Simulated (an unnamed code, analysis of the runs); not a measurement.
# Scatterers in a linear Ir chain, part 3 of 5

Aim: how strongly do single defects scatter electrons in this chain?

unnamed code; DFT PBE, plane waves, PAW; relaxation of a chain's period (the session's first sound run).

So far, conductance of the junction (G₀): step 4 (transmission between the leads) 2.41.

## 5. Conductance and thermopower from T(E)

This step: Landauer integrals over the computed T(E), interpolated linearly between its energies (analysis of the runs above).

Conductance and thermopower are moments of T(E) over the thermal window; sliding the window along E stands for a gate that leaves T(E) rigid.

Numbers from this step:

```
conductance at 300 K, interpolated from T(E) : 2.407 G₀
thermopower at 300 K                         : 3.915 μV/K
Lorenz number over L0                        : 0.9954
spin polarisation of the transmission        : -44.68 %
```

T(E) held rigid; rough near sharp steps of T(E). The conductance at 300 K by shift of the leads' level:

shift of the leads' level (eV), conductance at 300 K (G₀) and a bar from the least value:
```
     -1.6       2.35 #################
     -1.4       2.75 #######################
     -1.2       3.13 ############################
     -1.0       3.19 #############################
     -0.8       3.29 ##############################
     -0.6       2.99 ##########################
     -0.4       2.98 ##########################
     -0.2       2.61 #####################
      0.0       2.41 ##################
      0.2       2.22 ###############
      0.4       1.72 #########
      0.6       1.39 ####
      0.8       1.24 ##
      1.0       1.19 #
      1.2       1.11 
      1.4       1.10 
      1.6       1.09
```

T(E) held rigid; rough near sharp steps of T(E). Thermopower at 300 K against shift of the leads' level:

shift of the leads' level (eV), thermopower at 300 K (μV/K) and a bar from the least value:
```
    -1.65       -8.7 
    -1.55       -5.7 #####
    -1.40       -6.8 ###
    -1.30       -5.4 #####
    -1.20        0.4 ##############
    -1.10        0.9 ###############
    -0.95       -1.7 ###########
    -0.85       -0.7 #############
    -0.75        2.3 #################
    -0.65        4.7 #####################
    -0.50        0.2 ##############
    -0.40       -1.9 ###########
    -0.30        6.0 #######################
    -0.15        3.0 ##################
    -0.05        2.9 ##################
     0.05        3.8 ####################
     0.15        2.1 #################
     0.30       10.4 ##############################
     0.40       10.1 ##############################
     0.50        7.8 ##########################
     0.65        5.1 ######################
     0.75        3.3 ###################
     0.85        2.0 #################
     0.95        1.0 ###############
     1.10        3.8 ####################
     1.20        1.1 ###############
     1.30        0.4 ##############
     1.40        0.4 ##############
     1.55        0.3 ##############
     1.65        0.3 ##############
```

The two levels move by half the bias each and T(E) is held rigid. Current from the zero-bias T(E) against bias:

| bias (V) | current from the zero-bias T(E) (μA) |
| --- | --- |
| 0.000 | 0 |
| 0.100 | 18.6 |
| 0.200 | 37.2 |
| 0.300 | 55.8 |
| 0.400 | 74.5 |
| 0.500 | 93.3 |
| 0.600 | 112 |
| 0.700 | 131 |
| 0.800 | 149 |
| 0.900 | 167 |
| 1.000 | 184 |
| 1.100 | 201 |
| 1.200 | 218 |
| 1.300 | 235 |
| 1.400 | 252 |
| 1.500 | 270 |
| 1.600 | 287 |
| 1.700 | 305 |
| 1.800 | 322 |
| 1.900 | 340 |
| 2.000 | 357 |

By hand, Mott's formula: S = −(π²k²T/3e) d ln T/dE, and π²k²T/3e = 7.33 μV/K × eV at 300 K. The computed T is 4.99 at -0.075 eV and 4.61 at +0.065 eV (both spins added), so d ln T/dE ≈ -0.564 per eV and S ≈ 4.14 μV/K, against 3.91 from the integrals.

The thermopower is 3.91 μV/K. The Lorenz ratio is 1.00, where the Wiedemann-Franz law gives 1. Moving the level by up to 0.1 eV either way gives 2.3 to 3.9 μV/K.

## 6. Relaxation of the scattering region

This step: DFT PBE, plane waves, PAW; relaxation of a junction in a chain, ends held (unnamed code).

System of this step: linear Ir chain, two Ir replaced by Ni, 3 periods apart. The cell holds 12 atoms: 10 Ir and 2 Ni. Its edges and angles: a = 7.500 Å, b = 7.500 Å, c = 26.784 Å, α = 90.0°, β = 90.0°, γ = 90.0°. Regions: held atoms, 8 atoms (7 Ir and 1 Ni); free atoms, 4 atoms (3 Ir and 1 Ni). Vacuum lies along a and b. The structure's axis is c.

4 atoms at the defect are free to relax, while 8 are held, a defect atom among them, so that the ends still repeat as a lead.

Input file input.yaml:

```yaml
crystal:
  lattice:
    - [7.5, 0.0, 0.0]
    - [0.0, 7.5, 0.0]
    - [0.0, 0.0, 26.7840048445]
  atoms:
    - { symbol: Ir, position: [0.5, 0.5, 0.0], spin: 0.46 }
    - { symbol: Ir, position: [0.5, 0.5, 0.085237455], spin: 0.46 }
    - { symbol: Ir, position: [0.5, 0.5, 0.17047491], spin: 0.46 }
    - { symbol: Ir, position: [0.5, 0.5, 0.255712365], spin: 0.46 }
    - { symbol: Ir, position: [0.5, 0.5, 0.340949819], spin: 0.46 }
    - { symbol: Ni, position: [0.5, 0.5, 0.42047491], spin: 1.0 }
    - { symbol: Ir, position: [0.5, 0.5, 0.5], spin: 0.46 }
    - { symbol: Ir, position: [0.5, 0.5, 0.585237455], spin: 0.46 }
    - { symbol: Ni, position: [0.5, 0.5, 0.664762545], spin: 1.0 }
    - { symbol: Ir, position: [0.5, 0.5, 0.744287635], spin: 0.46 }
    - { symbol: Ir, position: [0.5, 0.5, 0.82952509], spin: 0.46 }
    - { symbol: Ir, position: [0.5, 0.5, 0.914762545], spin: 0.46 }
magnetization:
  spin_polarized: true
kpoints:
  mp_grid: { grid: [1, 1, 3] }
scf:
  occupations: { method: fermi_dirac, width: 0.05 }
hamiltonian:
  xc: pbe
relax:
  constraints: [{ sites: [0, 1, 2, 3, 8, 9, 10, 11] }]
  f_tol: 0.03
  max_steps: 40
```

Launch:

```sh
> dft run input.yaml --threads 4 --pin off --max-ram 8192MiB --backend cpu --events-out ev --progress --plain --runs-dir out
```

Numbers of over 12 decimals in the logs are rounded to 6 here.

The program printed:

```text
Warning: crystal.symmetry: narrowed to the stabiliser of the relax constraints — unitary ops 16 → 8; lowered at sites 4, 5, 8, 9 (the operations that carried what is held of a site onto what its image site leaves free; the constrained walk keeps no symmetry that its constraints do not admit)
[...]
Crystal: 12 atoms, lattice volume = 1506.600 Å³
Basis set: ecut = 420 eV, 29465 PW (Γ), exchange–correlation on 108×108×360 points (8 copies of the dense FFT grid, shifted against one another)
Bands: 128, of which v1, the nominal top of the filled ones, is band 103 counted from 1 (102 counted from 0)
Symmetry: 8 space group operations
k-points: 2 of 3 (time reversal used)
[...]
Starting moments: Σ|m| = 6.6 μB on 12 of 12 sites
[...]
SCF iter  15: F=-130988.038338 eV  HF=-130988.038343 eV  |F-HF|=4.66e-6  |Δ(HF+E_count)|=   9.56e-7  Δρ=1.61e-5 (↑3.97e-6 ↓1.61e-5)  dr2=6.39e-6  dr2_m=9.34e-7  M=6.388 μB ∫|m|=6.595 μB  ethr=4.81e-9  ⟨swp⟩=3.0  Hψ=1294  notcnv=0
SCF 1 converged in 15 iterations: F = -130988.038338 eV  dr2 = 6.39e-6
[...]
relax step   1: F+E_penalty+E_count = -130988.03833790 eV  Δ(F+E_penalty+E_count) = +0.000e0 eV  max|allowed force component| = 2.363e0 eV/Å  Δτ_max = 0.0000 Å  (15 SCF iters, dr2 threshold 2.25e-5 eV, accepted)
[...]
Starting moments: Σ|m| = 6.6 μB on 12 of 12 sites; this step starts from the density that it was given
[...]
SCF iter   9: F=-130988.235285 eV  HF=-130988.235351 eV  |F-HF|=6.54e-5  |Δ(HF+E_count)|=   2.76e-6  Δρ=3.42e-5 (↑6.85e-6 ↓3.42e-5)  dr2=6.99e-5  dr2_m=4.25e-6  M=6.118 μB ∫|m|=6.369 μB  ethr=1.27e-8  ⟨swp⟩=2.2  Hψ=1634  notcnv=0
SCF 2 converged in 9 iterations: F = -130988.235285 eV  dr2 = 6.99e-5
relax step   2: F+E_penalty+E_count = -130988.23528528 eV  Δ(F+E_penalty+E_count) = -1.969e-1 eV  max|allowed force component| = 3.569e-1 eV/Å  Δτ_max = 0.0582 Å  (9 SCF iters, dr2 threshold 1.00e-4 eV, accepted)
SCF iter   1: F=—  HF=-130988.241309 eV  |F-HF|=—  |Δ(HF+E_count)|=         —  Δρ=4.68e-4 (↑3.49e-4 ↓4.68e-4)  dr2=3.90e-3  dr2_m=6.94e-4  M=6.115 μB ∫|m|=6.367 μB  β_m=0.65  ethr=3.05e-5  ⟨swp⟩=2.8  Hψ=1070  notcnv=0  defer=30
[...]
SCF iter   8: F=-130988.239422 eV  HF=-130988.239423 eV  |F-HF|=6.38e-7  |Δ(HF+E_count)|=   4.09e-7  Δρ=5.34e-6 (↑1.60e-6 ↓5.34e-6)  dr2=8.07e-7  dr2_m=1.04e-7  M=6.117 μB ∫|m|=6.368 μB  ethr=5.39e-10  ⟨swp⟩=2.0  Hψ=1510  notcnv=0
SCF 3 converged in 8 iterations: F = -130988.239422 eV  dr2 = 8.07e-7
relax step   3: F+E_penalty+E_count = -130988.23942220 eV  Δ(F+E_penalty+E_count) = -4.137e-3 eV  max|allowed force component| = 8.980e-2 eV/Å  Δτ_max = 0.0090 Å  (8 SCF iters, dr2 threshold 7.96e-6 eV, accepted)
SCF iter   1: F=—  HF=-130988.241057 eV  |F-HF|=—  |Δ(HF+E_count)|=         —  Δρ=3.23e-4 (↑2.13e-4 ↓3.23e-4)  dr2=7.13e-4  dr2_m=3.42e-4  M=6.114 μB ∫|m|=6.366 μB  β_m=0.65  ethr=6.16e-6  ⟨swp⟩=2.2  Hψ=934  notcnv=0  defer=30
[...]
SCF iter  11: F=-130988.239685 eV  HF=-130988.239685 eV  |F-HF|=5.01e-9  |Δ(HF+E_count)|=   2.62e-9  Δρ=6.24e-7 (↑1.72e-7 ↓6.24e-7)  dr2=7.29e-9  dr2_m=1.57e-9  M=6.112 μB ∫|m|=6.366 μB  ethr=8.76e-12  ⟨swp⟩=1.5  Hψ=1324  notcnv=0
SCF 4 converged in 11 iterations: F = -130988.239685 eV  dr2 = 7.29e-9
relax step   4: F+E_penalty+E_count = -130988.23968471 eV  Δ(F+E_penalty+E_count) = -2.625e-4 eV  max|allowed force component| = 9.374e-3 eV/Å  Δτ_max = 0.0068 Å  (11 SCF iters, accepted)
SCF converged after 11 iterations
Magnetization: 6.1122 μB (106.0561 up, 99.9439 down)
Absolute magnetization: 6.3608 μB (∫|ρ↑−ρ↓|, with the PAW one-centre terms)
[...]
Per-site moments (μB) at R_I (Å): [(0.516359, 0.941738), (0.551976, 0.941738), (0.327127, 0.941738), (0.378426, 0.915042), (0.534968, 0.915042), (0.204004, 0.893812), (0.221436, 0.893812), (0.207505, 0.893642), (0.206114, 0.878625), (0.569970, 0.878625), (0.441415, 0.941738), (0.297753, 0.941738)]
Free energy (F): -130988.239685 eV
[...]
Internal energy: -130988.034536 eV  (E = F + TS)
E sigma→0 (E₀):  -130988.137110 eV
Entropy (-TS):   -0.205149 eV (-17.096 meV/atom)
Fermi energy:    -2.386596 eV
[...]
--- Forces (eV/Å), atoms counted from 1 ---
  atom   1  Ir     0.00000000     0.00000000    -0.31986267
  atom   2  Ir    -0.00000000     0.00000000     0.04075252
  atom   3  Ir    -0.00000000     0.00000000     0.81148976
  atom   4  Ir    -0.00000000     0.00000000    -1.34330425
  atom   5  Ir    -0.00000000     0.00000000    -0.00328368
  atom   6  Ni     0.00000000     0.00000000     0.00280229
  atom   7  Ir    -0.00000000     0.00000000    -0.00937427
  atom   8  Ir    -0.00000000     0.00000000    -0.00010756
  atom   9  Ni    -0.00000000     0.00000000    -1.17729097
  atom  10  Ir    -0.00000000     0.00000000     2.23587831
  atom  11  Ir     0.00000000     0.00000000     0.26697560
  atom  12  Ir    -0.00000000     0.00000000    -0.50465066
  max |Σ_I F_I| component: 2.44e-5 eV/Å
--- Relaxed structure (4 steps of the walk, 4 accepted, 0 SCFs on fresh bases) ---
  F+E_penalty+E_count = -130988.23968471 eV   max|allowed force component| = 9.374e-3 eV/Å
  atoms:
    - { symbol: Ir, position: [0.5, 0.5, -8.333335121494627e-11] }
    - { symbol: Ir, position: [0.5, 0.5, 0.085237] }
    - { symbol: Ir, position: [0.5, 0.5, 0.170475] }
    - { symbol: Ir, position: [0.5, 0.5, 0.255712] }
    - { symbol: Ir, position: [0.5, 0.5, 0.338534] }
    - { symbol: Ni, position: [0.5, 0.5, 0.421471] }
    - { symbol: Ir, position: [0.5, 0.5, 0.502370] }
    - { symbol: Ir, position: [0.5, 0.5, 0.583878] }
    - { symbol: Ni, position: [0.5, 0.5, 0.664763] }
    - { symbol: Ir, position: [0.5, 0.5, 0.744288] }
    - { symbol: Ir, position: [0.5, 0.5, 0.829525] }
    - { symbol: Ir, position: [0.5, 0.5, 0.914763] }
```

Run time: 2.5 min. Hardware: 4 threads of Arm Neoverse V1, shared host; peak memory 3.1 GiB; 7.4 min of CPU time.

Relaxation path:

| step | energy less that of the first step (eV) | largest force component (eV/Å) |
| --- | --- | --- |
| 1 | 0.0000 | 2.3631 |
| 2 | -0.1969 | 0.3569 |
| 3 | -0.2011 | 0.0898 |
| 4 | -0.2013 | 0.0094 |

The atoms that moved most (Å):

| atom | dx | dy | dz | length |
| --- | --- | --- | --- | --- |
| Ir5 | 0.000 | 0.000 | -0.065 | 0.065 |
| Ir7 | 0.000 | 0.000 | 0.063 | 0.063 |
| Ir8 | 0.000 | 0.000 | -0.036 | 0.036 |
| Ni6 | 0.000 | 0.000 | 0.027 | 0.027 |

Final coordinates:

```cif
data_structure
_symmetry_space_group_name_H-M 'P 1'
_symmetry_Int_Tables_number 1
_cell_length_a 7.5000
_cell_length_b 7.5000
_cell_length_c 26.7840
_cell_angle_alpha 90.000
_cell_angle_beta 90.000
_cell_angle_gamma 90.000
_cell_volume 1506.60
loop_
_atom_site_label
_atom_site_type_symbol
_atom_site_fract_x
_atom_site_fract_y
_atom_site_fract_z
_atom_site_occupancy
Ir1 Ir 0.50000 0.50000 0.00000 1
Ir2 Ir 0.50000 0.50000 0.08524 1
Ir3 Ir 0.50000 0.50000 0.17047 1
Ir4 Ir 0.50000 0.50000 0.25571 1
Ir5 Ir 0.50000 0.50000 0.33853 1
Ni6 Ni 0.50000 0.50000 0.42147 1
Ir7 Ir 0.50000 0.50000 0.50237 1
Ir8 Ir 0.50000 0.50000 0.58388 1
Ni9 Ni 0.50000 0.50000 0.66476 1
Ir10 Ir 0.50000 0.50000 0.74429 1
Ir11 Ir 0.50000 0.50000 0.82953 1
Ir12 Ir 0.50000 0.50000 0.91476 1
```

Numbers from this step:

```
energy at zero smearing : -130988.1371 eV
total moment            : 6.112 μB
absolute moment         : 6.361 μB
```

Site moment by atom:

| atom | site moment (μB) |
| --- | --- |
| Ir1 | 0.516 |
| Ir2 | 0.552 |
| Ir3 | 0.327 |
| Ir4 | 0.378 |
| Ir5 | 0.535 |
| Ni6 | 0.204 |
| Ir7 | 0.221 |
| Ir8 | 0.208 |
| Ni9 | 0.206 |
| Ir10 | 0.570 |
| Ir11 | 0.441 |
| Ir12 | 0.298 |

The largest force component on a free atom ends at 0.009 eV/Å, under the limit of 0.03. The first Ni ends nearest to Ir at 2.17 Å and Ir at 2.22 Å; its sphere holds +0.20 μB.

## 7. Transmission

This step: DFT PBE, plane waves, PAW; transmission of a junction in a chain (unnamed code).

The transmission is computed for this geometry in the same way.

Input file input.yaml:

```yaml
crystal:
  lattice:
    - [7.5, 0.0, 0.0]
    - [0.0, 7.5, 0.0]
    - [0.0, 0.0, 26.7840048445]
  atoms:
    - { symbol: Ir, position: [0.5, 0.5, -1.0e-10], spin: 0.46 }
    - { symbol: Ir, position: [0.5, 0.5, 0.0852374549], spin: 0.46 }
    - { symbol: Ir, position: [0.5, 0.5, 0.1704749099], spin: 0.46 }
    - { symbol: Ir, position: [0.5, 0.5, 0.2557123649], spin: 0.46 }
    - { symbol: Ir, position: [0.5, 0.5, 0.3385335677], spin: 0.53 }
    - { symbol: Ni, position: [0.5, 0.5, 0.4214707691], spin: 0.2 }
    - { symbol: Ir, position: [0.5, 0.5, 0.5023704625], spin: 0.22 }
    - { symbol: Ir, position: [0.5, 0.5, 0.5838783087], spin: 0.21 }
    - { symbol: Ni, position: [0.5, 0.5, 0.6647625449], spin: 1.0 }
    - { symbol: Ir, position: [0.5, 0.5, 0.7442876354], spin: 0.46 }
    - { symbol: Ir, position: [0.5, 0.5, 0.8295250899], spin: 0.46 }
    - { symbol: Ir, position: [0.5, 0.5, 0.9147625449], spin: 0.46 }
magnetization:
  spin_polarized: true
kpoints:
  mp_grid: { grid: [1, 1, 5] }
scf:
  occupations: { method: fermi_dirac, width: 0.05 }
hamiltonian:
  xc: pbe
output:
  transmission:
    e_range: [-2, 2]
    de: 0.035
    kmesh: [1, 1]
    reduced_basis: true
    leads: [[11, 0]]
  dos: { projected: true, e_range: [-4, 3] }
  write_potential: true
  write_density: true
  volumetric_format: npy
```

The program printed:

```text
[...]
Crystal: 12 atoms, lattice volume = 1506.600 Å³
Basis set: ecut = 420 eV, 29465 PW (Γ)
Bands: 127, of which v1, the nominal top of the filled ones, is band 103 counted from 1 (102 counted from 0)
Symmetry: 8 space group operations
[...]
k-points: 3 of 5 (time reversal used)
[...]
Starting moments: Σ|m| = 5.38 μB on 12 of 12 sites
[...]
SCF iter  18: F=-130988.221506 eV  HF=-130988.221506 eV  |F-HF|=3.28e-8  |Δ(HF+E_count)|=  7.28e-11  Δρ=1.08e-6 (↑3.88e-7 ↓1.08e-6)  dr2=3.91e-8  dr2_m=4.03e-9  M=6.230 μB ∫|m|=6.437 μB  ethr=1.64e-11  ⟨swp⟩=3.0  Hψ=1587  notcnv=0
SCF 1 converged in 18 iterations: F = -130988.221506 eV  dr2 = 3.91e-8
[...]
transmission: 68 of 408 steps passed
transmission: 102 of 408 steps passed
[...]
transmission: 408 of 408 steps passed
[...]
SCF converged after 18 iterations
Magnetization: 6.2302 μB (106.1151 up, 99.8849 down)
Absolute magnetization: 6.4311 μB (∫|ρ↑−ρ↓|, with the PAW one-centre terms)
[...]
Per-site moments (μB) at R_I (Å): [(0.525430, 0.941738), (0.562595, 0.941738), (0.326656, 0.941738), (0.378661, 0.915042), (0.544222, 0.915042), (0.220602, 0.893812), (0.213573, 0.893812), (0.197858, 0.893642), (0.220332, 0.878625), (0.581324, 0.878625), (0.443485, 0.941738), (0.296392, 0.941738)]
Free energy (F): -130988.221506 eV
[...]
Internal energy: -130987.997514 eV  (E = F + TS)
E sigma→0 (E₀):  -130988.109510 eV
Entropy (-TS):   -0.223992 eV (-18.666 meV/atom)
Fermi energy:    -2.373738 eV
[...]
--- Band table (eV; the first three rows and the last of 6) ---
  k-point 0 ↑: bands = [... 99 lower, -2.8264, -2.8251, -2.7680, -2.7367, -2.7351, -2.6770, -2.6733, -2.1000, ... 20 higher]
  k-point 1 ↑: bands = [... 99 lower, -2.8366, -2.8354, -2.7285, -2.7271, -2.6905, -2.6800, -2.6760, -2.1927, ... 20 higher]
  k-point 2 ↑: bands = [... 99 lower, -2.7141, -2.6869, -2.6822, -2.6753, -2.6498, -2.6498, -2.5784, -2.2881, ... 20 higher]
  k-point 2 ↓: bands = [... 99 lower, -2.4039, -2.4039, -2.2701, -2.2650, -2.1581, -2.1556, -2.1223, -2.1058, ... 20 higher]
--- Transmission ---
  basis      : 497 plane waves across, 34 finite elements along
  points     : 1, standing for a mesh of 1 x 1
[...]
filled         : 3.4 meV over the level at which it is neutral
    channels       : 4.000000e0 up, 6.000000e0 down
[...]
junction   : crystal 0 to crystal 0, 0.44 to 24.94 Å
    transmission   : 2.506711e0 up, 3.817822e0 down
[...]
conductance    : 4.3348e14 S/m² at 300 K (4.3493e14 on every other energy)
[...]
resistance     : 8.5494e-4 Ω µm² beyond half of each lead's own
```

Wall time 2.7 min (4 threads); peak memory 4.1 GiB.

Numbers from this step:

| Item | Value |
| --- | --- |
| energy at zero smearing | -130988.1095 eV |
| total moment | 6.230 μB |
| absolute moment | 6.431 μB |
| transmission at the energy nearest the Fermi level, spin up | 2.507 |
| transmission at the energy nearest the Fermi level, spin down | 3.818 |
| step of the lead's Hamiltonian | 84.5 meV |
| conductance of the junction | 3.147 G₀ |

Table of transmission by energy, zero at the Fermi level:

| energy (eV) | spin up | spin down |
| --- | --- | --- |
| -2.000 | 3.72 | 2.39 |
| -1.790 | 3.17 | 3.32 |
| -1.615 | 3.01 | 3.13 |
| -1.545 | 4.11 | 3.08 |
| -1.405 | 2.80 | 3.00 |
| -1.195 | 3.76 | 2.94 |
| -0.985 | 4.18 | 3.51 |
| -0.810 | 3.94 | 3.42 |
| -0.670 | 3.32 | 4.15 |
| -0.600 | 2.73 | 3.20 |
| -0.390 | 2.70 | 2.39 |
| -0.355 | 3.62 | 2.40 |
| -0.215 | 2.41 | 2.57 |
| -0.040 | 2.47 | 4.39 |
| -0.005 | 2.51 | 3.82 |
| 0.205 | 3.02 | 3.13 |
| 0.310 | 3.49 | 3.48 |
| 0.415 | 3.17 | 3.77 |
| 0.590 | 2.83 | 3.55 |
| 0.800 | 2.29 | 2.86 |
| 1.010 | 1.77 | 2.28 |
| 1.185 | 1.46 | 1.88 |
| 1.395 | 1.22 | 1.52 |
| 1.605 | 1.08 | 1.28 |
| 1.815 | 0.962 | 1.14 |

The open channels of the lead by energy, zero at the Fermi level:

| energy (eV) | spin up | spin down |
| --- | --- | --- |
| -2.000 | 4 | 3 |
| -1.790 | 6 | 4 |
| -1.615 | 6 | 4 |
| -1.405 | 6 | 4 |
| -1.195 | 6 | 6 |
| -0.985 | 6 | 6 |
| -0.810 | 6 | 6 |
| -0.600 | 6 | 6 |
| -0.390 | 6 | 6 |
| -0.215 | 4 | 6 |
| -0.005 | 4 | 6 |
| 0.205 | 4 | 6 |
| 0.415 | 4 | 4 |
| 0.590 | 4 | 4 |
| 0.800 | 3 | 4 |
| 1.010 | 3 | 4 |
| 1.185 | 3 | 3 |
| 1.395 | 3 | 3 |
| 1.605 | 3 | 3 |
| 1.815 | 3 | 3 |

Projected DOS an atom over height of the atomic layer and energy from the Fermi level. Layers: Ir Ir Ir Ir Ni Ir Ir Ni Ir Ir Ir Ir (hydrogen named only where alone); broadened by a Gaussian of 0.15 eV, since few k-points sample the long cell.

Ten even steps from '_' (0.16 states/eV) to '@' (5.68 states/eV), each cell a mean:
```
________________________
__......__....__......__
....::..__........::....
....::....::::....::....
::::::::..====..::::::::
------==::====..====----
==----++::**++::++----==
++++==++==++++--++==++++
==++--++##::--++++======
++++--++@@----@@++======
++**==++##++==%%++++**++
==++++==++******====++==
==--++======++====++--==
==--++--==--------==--==
::::::::--::::--..::..::
........--....::__..__..
__..__..::____::________
....__....____::..__..__
....__....____::..__..__
..____..________....__..
::__....________::..__..
____....__....__..::::..
```
Columns: height of the atomic layer (Å) from 2.28 to 26.8; rows upwards: energy from the Fermi level (eV) from -3.98 to 1.47.

The conductance is 3.15 G₀, with 4 spin-up and 6 spin-down channels open in the lead. The lead's Hamiltonian steps by 84.5 meV, which the program calls too much for a lead. The largest term of the program's error estimate is 24 %.

[end of part 3 of 5]

[Logs are printed without paths, hosts, clocks, repeated set-up lines and the standing remarks that a program may print on its own settings, such as how far it seeks lower states.]

[Hosts, paths, dates, database ids (printed as entryN), source tags and the programs' standing remarks are cut or masked in the printed files.]
